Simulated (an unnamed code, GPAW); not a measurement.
# Sc2CO2 MXene under honeycomb ZnO, AB in an electric field

How does Sc2CO2 MXene under honeycomb ZnO, AB screen a perpendicular field?

Method: unnamed-code plane waves; layer without images along its normal, relaxation of atoms and in-plane cell, with D3(BJ) dispersion, in the first sound run; inputs show where later runs differ, in GPAW 26.7.0 and the unnamed code.

### Step 1. The starting structure

The cell holds 7 atoms: 3 O, 2 Sc, 1 C and 1 Zn. Its edges and angles: a = 3.258 Å, b = 3.258 Å, c = 25.750 Å, α = 90.0°, β = 90.0°, γ = 120.0°. Regions: layer 1: Sc2CO2 MXene, 5 atoms (2 O, 2 Sc and 1 C); layer 2: honeycomb ZnO, 2 atoms (1 O and 1 Zn). Vacuum lies along c.

### Step 2. Relaxing the atoms

Forces are removed first; all later runs use this geometry.

The input, input.yaml:

```yaml
crystal:
  lattice:
    - [3.25804, 0.0, 0.0]
    - [-1.62902, 2.8215454065, 0.0]
    - [0.0, 0.0, 25.7496756126]
  atoms:
    - { symbol: O, position: [0.3333333333, 0.6666666667, 0.3495189662] }
    - { symbol: Sc, position: [0.6666666667, 0.3333333333, 0.3942539992] }
    - { symbol: C, position: [0.0, 0.0, 0.443688611] }
    - { symbol: Sc, position: [0.3333333333, 0.6666666667, 0.4931232228] }
    - { symbol: O, position: [0.6666666667, 0.3333333333, 0.5378582558] }
    - { symbol: O, position: [0.0, 0.0, 0.6504810338] }
    - { symbol: Zn, position: [0.6666666667, 0.3333333333, 0.6504810338] }
  periodic: [true, true, false]
kpoints:
  mp_grid: { grid: [12, 12, 1] }
hamiltonian:
  xc: pbe
  dispersion: d3bj
scf:
  occupations: { method: fermi_dirac, width: 0.05 }
relax:
  f_tol: 0.01
  max_steps: 90
  cell: {}
```

The run is started by

```sh
dft run input.yaml --threads 4 --pin off --max-ram 8192MiB --backend cpu --events-out ev --progress --plain --runs-dir out
```

Numbers of over 12 decimals in the logs are rounded to 6 here.

Log:

```text
Warning: crystal.periodic: the lattice vector that does not repeat stood 0.000° off the slab's normal, 25.750 Å along it as the deck builds it. The run solves the slab on a vector along the normal, 39.299 Å long, with every atom where it was (on the deck's vector they left 18.00 Å outside them, and the widest stretch free of ions among them is 2.90 Å). A fractional position that the run reports is one of the run's ce [...]
crystal.periodic: the lattice vector that does not repeat stood 0.000° off the slab's normal, 25.750 Å along it as the deck builds it. The run solves the slab on a vector along the normal, 39.299 Å long, with every atom where it was (on the deck's vector they left 18.00 Å outside them, and the widest stretch free of ions among them is 2.90 Å). A fractional position that the run reports is one of the run's cell, which [...]
Engine: dft, aarch64-unknown-linux-gnu
Pseudopotentials: kind: paw
Pseudopotential: O, paw, valence charge 6, recommended cutoff 420 eV (normal), O.paw
Pseudopotential: Sc, paw, valence charge 11, recommended cutoff 420 eV (normal), Sc.paw
Pseudopotential: C, paw, valence charge 4, recommended cutoff 420 eV (normal), C.paw
Pseudopotential: Zn, paw, valence charge 12, recommended cutoff 420 eV (normal), Zn.paw
Functional definition: PBE
  parameter kappa = 0.804
  parameter beta = 0.066725
  exchange = pbe_x(kappa = kappa, mu = beta*pi^2/3)
  correlation = pbe_c(beta = beta)
Crystal: 7 atoms, lattice volume = 361.267 Å³
Basis set: ecut = 420 eV, 7223 PW (Γ), exchange–correlation on 48×48×540 points (8 copies of the dense FFT grid, shifted against one another)
Bands: 35, of which v1, the nominal top of the filled ones, is band 28 counted from 1 (27 counted from 0)
Symmetry: 6 space group operations
Space group: P3m1 (ITA 156), of the structure as read, at distance tolerance 7.1e-5 Å
k-points: 19 of 144 (time reversal used)
Non-local potential: O, projectors of the file, l = 0: 2, l = 1: 2, l = 2: 1
Non-local potential: Sc, projectors of the file, l = 0: 3, l = 1: 2, l = 2: 3, l = 3: 1
Non-local potential: C, projectors of the file, l = 0: 2, l = 1: 2, l = 2: 1
Non-local potential: Zn, projectors of the file, l = 0: 2, l = 1: 2, l = 2: 3, l = 3: 1
PAW form: soft (Blöchl's): semilocal exchange-correlation on the pseudo side does not see the compensation charge
PAW one-centre angular grid: O, 110 points (default); XC on 64 Gauss nodes
PAW one-centre angular grid: Sc, 590 points (default); XC on 64 Gauss nodes
PAW one-centre angular grid: C, 110 points (default); XC on 64 Gauss nodes
PAW one-centre angular grid: Zn, 590 points (default); XC on 64 Gauss nodes
Initial density: superposition of atomic densities (neutral atoms: chi_scale 0, normalization atom), corrected by the library's trained network
Initial wavefunctions: pseudopotential atomic-orbital guess
Functional: x = pbe(κ = 0.804, μ = 0.219515), c = pbe(β = 0.066725)
SCF iter   1: F=—  HF=-9547.374167 eV  |F-HF|=—  |Δ(HF+E_count)|=         —  Δρ=6.45e-3  dr2=9.40e-1  ethr=1.77e-3  ⟨swp⟩=11.2  Hψ=4182  notcnv=0  defer=6
preconditioner: auto → LDOS  [metal: Δε(μ)=0.016 eV  Ē_g=14.184 eV  σ=0.050 eV  W_gap=0.08  n_scr=24 (ndim 8)  ℏωp=14.1 eV  f_vac=0.723  D(μ)=5.10/eV (n_scr^D=18)  β→1.0]
SCF iter   2: F=—  HF=-9550.308379 eV  |F-HF|=—  |Δ(HF+E_count)|=    2.93e0  Δρ=6.64e-2  dr2=1.63e2  ethr=1.68e-3  ⟨swp⟩=2.4  Hψ=1225  notcnv=0  defer=16  recentre
SCF iter   3: F=—  HF=-9547.369026 eV  |F-HF|=—  |Δ(HF+E_count)|=    2.94e0  Δρ=5.34e-3  dr2=9.24e-1  ethr=1.68e-3  ⟨swp⟩=3.2  Hψ=1421  notcnv=0  defer=9
SCF iter   4: F=—  HF=-9547.349412 eV  |F-HF|=—  |Δ(HF+E_count)|=   1.96e-2  Δρ=5.03e-3  dr2=8.43e-1  ethr=1.65e-3  ⟨swp⟩=1.1  Hψ=818  notcnv=0  defer=7
SCF iter   5: F=—  HF=-9547.313008 eV  |F-HF|=—  |Δ(HF+E_count)|=   3.64e-2  Δρ=3.41e-3  dr2=3.72e-1  ethr=1.50e-3  ⟨swp⟩=1.7  Hψ=847  notcnv=0  defer=12
SCF iter   6: F=—  HF=-9547.345225 eV  |F-HF|=—  |Δ(HF+E_count)|=   3.22e-2  Δρ=8.92e-3  dr2=2.90e0  ethr=6.64e-4  ⟨swp⟩=2.3  Hψ=882  notcnv=0  defer=24  recentre
SCF iter   7: F=—  HF=-9547.318147 eV  |F-HF|=—  |Δ(HF+E_count)|=   2.71e-2  Δρ=5.67e-3  dr2=1.16e0  ethr=6.64e-4  ⟨swp⟩=1.4  Hψ=832  notcnv=0  defer=20
SCF iter   8: F=—  HF=-9547.308113 eV  |F-HF|=—  |Δ(HF+E_count)|=   1.00e-2  Δρ=2.95e-3  dr2=2.10e-1  ethr=6.64e-4  ⟨swp⟩=1.8  Hψ=716  notcnv=0  defer=23
SCF iter   9: F=—  HF=-9547.302957 eV  |F-HF|=—  |Δ(HF+E_count)|=   5.16e-3  Δρ=7.43e-4  dr2=2.64e-3  ethr=3.75e-4  ⟨swp⟩=1.6  Hψ=845  notcnv=0  defer=29
SCF iter  10: F=—  HF=-9547.303892 eV  |F-HF|=—  |Δ(HF+E_count)|=   9.35e-4  Δρ=1.07e-3  dr2=5.07e-2  ethr=4.71e-6  ⟨swp⟩=2.6  Hψ=991  notcnv=0  defer=30
SCF iter  11: F=—  HF=-9547.304162 eV  |F-HF|=—  |Δ(HF+E_count)|=   2.70e-4  Δρ=1.32e-3  dr2=6.58e-2  ethr=4.71e-6  ⟨swp⟩=1.4  Hψ=745  notcnv=0  defer=30
SCF iter  12: F=—  HF=-9547.303117 eV  |F-HF|=—  |Δ(HF+E_count)|=   1.04e-3  Δρ=5.60e-4  dr2=1.31e-2  ethr=4.71e-6  ⟨swp⟩=1.3  Hψ=684  notcnv=0  defer=30
SCF iter  13: F=—  HF=-9547.302847 eV  |F-HF|=—  |Δ(HF+E_count)|=   2.70e-4  Δρ=2.34e-4  dr2=1.99e-3  ethr=4.71e-6  ⟨swp⟩=1.4  Hψ=701  notcnv=0  defer=30
SCF iter  14: F=—  HF=-9547.302800 eV  |F-HF|=—  |Δ(HF+E_count)|=   4.66e-5  Δρ=7.73e-5  dr2=2.14e-4  ethr=3.55e-6  ⟨swp⟩=1.3  Hψ=709  notcnv=0  defer=30
SCF iter  15: F=—  HF=-9547.302793 eV  |F-HF|=—  |Δ(HF+E_count)|=   7.49e-6  Δρ=1.17e-5  dr2=3.34e-6  ethr=3.83e-7  ⟨swp⟩=1.8  Hψ=752  notcnv=0  defer=30
SCF iter  16: F=—  HF=-9547.302687 eV  |F-HF|=—  |Δ(HF+E_count)|=   1.06e-4  Δρ=8.58e-6  dr2=7.71e-7  ethr=5.96e-9  ⟨swp⟩=2.6  Hψ=1095  notcnv=0  defer=30
SCF iter  17: F=—  HF=-9547.302687 eV  |F-HF|=—  |Δ(HF+E_count)|=   5.68e-8  Δρ=4.39e-6  dr2=1.20e-7  ethr=1.38e-9  ⟨swp⟩=2.2  Hψ=908  notcnv=0  defer=30
SCF iter  18: F=-9547.302687 eV  HF=-9547.302687 eV  |F-HF|=1.77e-8  |Δ(HF+E_count)|=   5.53e-8  Δρ=2.96e-6  dr2=5.73e-8  ethr=1.79e-10  ⟨swp⟩=5.9  Hψ=2640  notcnv=0
SCF 1 converged in 18 iterations: F = -9547.302687 eV  dr2 = 5.73e-8
  greatest PAW one-centre occupation: 0.998 electrons in one spin orbital (limit 2), on the Sc atom at site 1 (counted from 0), in its partial waves of l = 0
relax step   1: F+E_penalty+E_count = -9547.30268676 eV  Δ(F+E_penalty+E_count) = +0.000e0 eV  max|allowed force component| = 4.805e0 eV/Å  Δτ_max = 0.0000 Å  P = -2.994 N/m  Ω = 361.267 Å³  fix = [c, alpha, beta]  reactions: c +0.000 N/m  (18 SCF iters, dr2 threshold 1.00e-7 eV, accepted)
Crystal: 7 atoms, lattice volume = 361.842 Å³
Initial density: handed on by an earlier stage of this run
[...]
relax step   3: F+E_penalty+E_count = -9549.11389095 eV  Δ(F+E_penalty+E_count) = -3.022e-1 eV  max|allowed force component| = 4.763e-1 eV/Å  Δτ_max = 0.1933 Å  P = +1.102 N/m  Ω = 354.850 Å³  energy of the carried Pulay correction = +4.934e-3 eV  fix = [c, alpha, beta]  reactions: c +0.000 N/m  (13 SCF iters, dr2 threshold 7.00e-7 eV, accepted)
[... from here on, the SCF cycles and remarks between the steps are left out ...]
relax step   4: F+E_penalty+E_count = -9549.15574906 eV  Δ(F+E_penalty+E_count) = -4.186e-2 eV  max|allowed force component| = 5.352e-1 eV/Å  Δτ_max = 0.1949 Å  P = +1.081 N/m  Ω = 352.474 Å³  energy of the carried Pulay correction = +6.783e-3 eV  fix = [c, alpha, beta]  reactions: c +0.000 N/m  (11 SCF iters, dr2 threshold 7.00e-7 eV, accepted)
relax step   5: F+E_penalty+E_count = -9549.16896535 eV  Δ(F+E_penalty+E_count) = -1.322e-2 eV  max|allowed force component| = 2.950e-1 eV/Å  Δτ_max = 0.0334 Å  P = +0.129 N/m  Ω = 353.674 Å³  energy of the carried Pulay correction = +5.847e-3 eV  fix = [c, alpha, beta]  reactions: c +0.000 N/m  (8 SCF iters, dr2 threshold 7.00e-7 eV, accepted)
relax step   6: F+E_penalty+E_count = -9549.18423514 eV  Δ(F+E_penalty+E_count) = -1.527e-2 eV  max|allowed force component| = 1.266e-1 eV/Å  Δτ_max = 0.0779 Å  P = -0.086 N/m  Ω = 353.031 Å³  energy of the carried Pulay correction = +6.348e-3 eV  fix = [c, alpha, beta]  reactions: c -0.000 N/m  (8 SCF iters, dr2 threshold 7.00e-7 eV, accepted)
relax step   7: F+E_penalty+E_count = -9549.18897365 eV  Δ(F+E_penalty+E_count) = -4.739e-3 eV  max|allowed force component| = 7.610e-2 eV/Å  Δτ_max = 0.0367 Å  P = -0.058 N/m  Ω = 352.524 Å³  energy of the carried Pulay correction = +6.743e-3 eV  fix = [c, alpha, beta]  reactions: c -0.000 N/m  (8 SCF iters, dr2 threshold 7.00e-7 eV, accepted)
relax step   8: F+E_penalty+E_count = -9549.19030420 eV  Δ(F+E_penalty+E_count) = -1.331e-3 eV  max|allowed force component| = 1.429e-2 eV/Å  Δτ_max = 0.0272 Å  P = -0.001 N/m  Ω = 352.277 Å³  energy of the carried Pulay correction = +6.936e-3 eV  fix = [c, alpha, beta]  reactions: c -0.000 N/m  (8 SCF iters, dr2 threshold 3.62e-7 eV, accepted)
relax step   9: F+E_penalty+E_count = -9549.19030500 eV  Δ(F+E_penalty+E_count) = -8.031e-7 eV  max|allowed force component| = 2.573e-3 eV/Å  Δτ_max = 0.0019 Å  P = +0.004 N/m  Ω = 352.322 Å³  energy of the carried Pulay correction = +6.901e-3 eV  fix = [c, alpha, beta]  reactions: c +0.000 N/m  (7 SCF iters, dr2 threshold 1.28e-8 eV, accepted)
relax step  10: F+E_penalty+E_count = -9549.18436824 eV  Δ(F+E_penalty+E_count) = +5.937e-3 eV  max|allowed force component| = 2.626e-3 eV/Å  Δτ_max = 0.0000 Å  P = -0.133 N/m  Ω = 352.322 Å³  fix = [c, alpha, beta]  reactions: c -0.000 N/m  stress off target by 1.33e-1 N/m on what of the cell is left free  SCF on the basis re-selected at this cell (its energy is not comparable with the rows above)  (10 SCF iters)
relax step  11: F+E_penalty+E_count = -9549.18467398 eV  Δ(F+E_penalty+E_count) = -3.057e-4 eV  max|allowed force component| = 2.830e-3 eV/Å  Δτ_max = 0.0023 Å  P = +0.030 N/m  Ω = 351.964 Å³  energy of the carried Pulay correction = +2.764e-4 eV  fix = [c, alpha, beta]  reactions: c +0.000 N/m  (7 SCF iters, dr2 threshold 1.40e-8 eV, accepted)
iter 1 solved again at ethr=1.16e-7 eV; its pass at ethr=3.10e-3 eV (dr2=6.50e-5 eV) is discarded
SCF iter   1: F=—  HF=-9549.184497 eV  |F-HF|=—  |Δ(HF+E_count)|=         —  Δρ=4.19e-6  dr2=3.93e-8  ethr=1.16e-7  ⟨swp⟩=5.9  Hψ=7152  notcnv=0
preconditioner: auto → LDOS  [metal: Δε(μ)=0.072 eV  Ē_g=14.243 eV  σ=0.050 eV  W_gap=0.35  n_scr=24 (ndim 8)  ℏωp=14.3 eV  f_vac=0.733  D(μ)=3.16/eV (n_scr^D=14)  β→1.0]
SCF iter   2: F=—  HF=-9549.184438 eV  |F-HF|=—  |Δ(HF+E_count)|=   5.94e-5  Δρ=2.54e-6  dr2=2.28e-8  ethr=7.02e-11  ⟨swp⟩=4.5  Hψ=2183  notcnv=0
SCF iter   3: F=—  HF=-9549.184438 eV  |F-HF|=—  |Δ(HF+E_count)|=   1.37e-8  Δρ=1.02e-6  dr2=2.54e-9  ethr=4.08e-11  ⟨swp⟩=2.3  Hψ=1114  notcnv=0
SCF iter   4: F=—  HF=-9549.184438 eV  |F-HF|=—  |Δ(HF+E_count)|=   3.23e-8  Δρ=4.94e-7  dr2=1.16e-9  ethr=4.53e-12  ⟨swp⟩=2.9  Hψ=1287  notcnv=0
SCF iter   5: F=—  HF=-9549.184438 eV  |F-HF|=—  |Δ(HF+E_count)|=   2.42e-9  Δρ=2.53e-7  dr2=3.45e-10  ethr=2.08e-12  ⟨swp⟩=2.6  Hψ=1023  notcnv=0
SCF iter   6: F=—  HF=-9549.184438 eV  |F-HF|=—  |Δ(HF+E_count)|=  9.80e-10  Δρ=9.83e-8  dr2=1.06e-10  ethr=1.00e-12  ⟨swp⟩=2.3  Hψ=1064  notcnv=0
SCF iter   7: F=-9549.184438 eV  HF=-9549.184438 eV  |F-HF|=1.33e-10  |Δ(HF+E_count)|=  2.36e-10  Δρ=4.79e-8  dr2=1.63e-11  ethr=1.00e-12  ⟨swp⟩=8.5  Hψ=4548  notcnv=0
SCF 12 converged in 7 iterations: F = -9549.184438 eV  dr2 = 1.63e-11
relax step  12: F+E_penalty+E_count = -9549.18443809 eV  Δ(F+E_penalty+E_count) = +2.359e-4 eV  max|allowed force component| = 2.800e-3 eV/Å  Δτ_max = 0.0000 Å  P = +0.027 N/m  Ω = 351.964 Å³  fix = [c, alpha, beta]  reactions: c +0.000 N/m  stress off target by 2.66e-2 N/m on what of the cell is left free  SCF on the basis re-selected at this cell (its energy is not comparable with the rows above)  (7 SCF iters)
basis re-selected at this cell: Δ(F+E_penalty+E_count) = +2.359e-4 eV, ΔP = -0.003 N/m vs the last step (what re-selecting the basis moved, of the pressure what is left beyond the Pulay correction that the steps carried, after the strain that the cell walked since its last selection, with what the two solves' SCF thresholds leave and, on support functions, any second-order correction that the steps lacked; it is no m [...]
SCF converged after 7 iterations
Free energy (F): -9549.184438 eV
Harris-Foulkes:  -9549.184438 eV  (|F-HF|=1.33e-10)
Internal energy: -9549.157697 eV  (E = F + TS)
E sigma→0 (E₀):  -9549.171068 eV
Entropy (-TS):   -0.026741 eV (-3.820 meV/atom)
Fermi energy:    -6.539616 eV
--- Per-component energies (eV) ---
  E_band       = -1097.127741
  E_kinetic    = 1265.500014
  E_local      = -215351.288070  (includes V_loc(G=0)·N_el)
  E_nonlocal   = 947.224453
  E_hartree    = 106717.391633
  E_xc         = -616.127346
  E_vxc        = -653.420029  (∫ρ·V_xc dr)
  E_paw        = -4310.474802  (= ΣΔE_a)
  E_vpaw       = -739.934937  (= ΣTr[D̂ρ^β])
  E_aug_tail   = 0.007011  (compensation charges beyond the density's cutoff)
  E_ewald      = 101799.947240
  E_disp       = -1.337829  (pairwise vdW)
  E_smearing   = -0.026741  (= −TS)
  E_closure    = -0.000000  (closes the sum)
  Σ components = -9549.184438   (vs F -9549.184438, Δ=0.00e0)
--- Forces (eV/Å), atoms counted from 1 ---
  atom   1  O      0.00000000    -0.00000000    -0.00038021
  atom   2  Sc     0.00000000     0.00000000     0.00181011
  atom   3  C      0.00000000     0.00000000    -0.00280039
  atom   4  Sc    -0.00000000    -0.00000000     0.00135600
  atom   5  O      0.00000000     0.00000000     0.00061954
  atom   6  O     -0.00000000    -0.00000000     0.00031249
  atom   7  Zn    -0.00000000    -0.00000000    -0.00091844
  max |Σ_I F_I| component: 8.94e-7 eV/Å
--- 2D stress c σ (N/m, compression-positive) ---
        0.026644       0.000000       0.000000
        0.000000       0.026644       0.000000
        0.000000       0.000000       0.000000
  P = ½ c Tr σ = 0.0266 N/m
--- Relaxed structure (10 steps of the walk, 10 accepted, 2 SCFs on fresh bases) ---
  F+E_penalty+E_count = -9549.18443809 eV   max|allowed force component| = 2.800e-3 eV/Å   (the final SCF, on the basis selected at the relaxed cell)
  cell:  # Å, volume = 351.9637 Å³
    - [3.215814, 0, 0]
    - [-1.607907, 2.784977, 0]
    - [0, 0, 39.299351]
  atoms:
    - { symbol: O, position: [0.333333, 0.666667, 0.232614] }
    - { symbol: Sc, position: [0.666667, 0.333333, 0.251842] }
    - { symbol: C, position: [2.9832523449454716e-17, 3.700743415444114e-17, 0.294655] }
    - { symbol: Sc, position: [0.333333, 0.666667, 0.334453] }
    - { symbol: O, position: [0.666667, 0.333333, 0.356723] }
    - { symbol: O, position: [2.983252344945474e-17, 3.70074341544412e-17, 0.421349] }
    - { symbol: Zn, position: [0.666667, 0.333333, 0.414343] }
```

The job ended after 71 s (4 threads of Arm Neoverse V2, shared host; peak memory 0.78 GiB; 4.6 min of CPU time).

The steps of the relaxation:

```tsv
step	energy less that of the first step (eV)	largest force component (eV/Å)	volume (Å³)
1	0.0000	4.8055	361.27
2	-1.5090	1.7733	361.84
3	-1.8112	0.4763	354.85
4	-1.8531	0.5352	352.47
5	-1.8663	0.2950	353.67
6	-1.8815	0.1266	353.03
7	-1.8863	0.0761	352.52
8	-1.8876	0.0143	352.28
9	-1.8876	0.0026	352.32
10*	-1.8817	0.0026	352.32
11	-1.8820	0.0028	351.96
12*	-1.8818	0.0028	351.96
```

Relaxation steps marked * repeat the geometry before them on a plane-wave basis chosen anew for their cell, so energy and pressure can jump there.

The run keeps the 6 symmetry operations that it works with, so distortions that break them were not tested.

```tsv
cell as run	before	after	change
a (Å)	3.258	3.216	-1.3 %
b (Å)	3.258	3.216	-1.3 %
```

The atoms that moved most (Å, along periodic axes as changes of fractional coordinates times the final cell, across vacuum about the mean position):

```tsv
atom	dx	dy	dz	length
Zn7	0.000	0.000	-0.466	0.466
Sc4	0.000	0.000	0.446	0.446
Sc2	0.000	0.000	-0.255	0.255
O6	0.000	0.000	-0.191	0.191
O5	0.000	0.000	0.169	0.169
C3	0.000	0.000	0.155	0.155
O1	0.000	0.000	0.142	0.142
```

This step gave:

```yaml
free_energy: -9549.1844 eV
smearing_term_ts: 0.02674 eV
symmetry_operations: 6
```

The relaxation lowered the energy of the cell by 1.88 eV.

[end of part 1 of 2]

[Logs are printed without paths, hosts, clocks, repeated set-up lines and the standing remarks that a program may print on its own settings, such as how far it seeks lower states.]

[Hosts, paths, dates, database ids (printed as entryN), source tags and the programs' standing remarks are cut or masked in the printed files.]
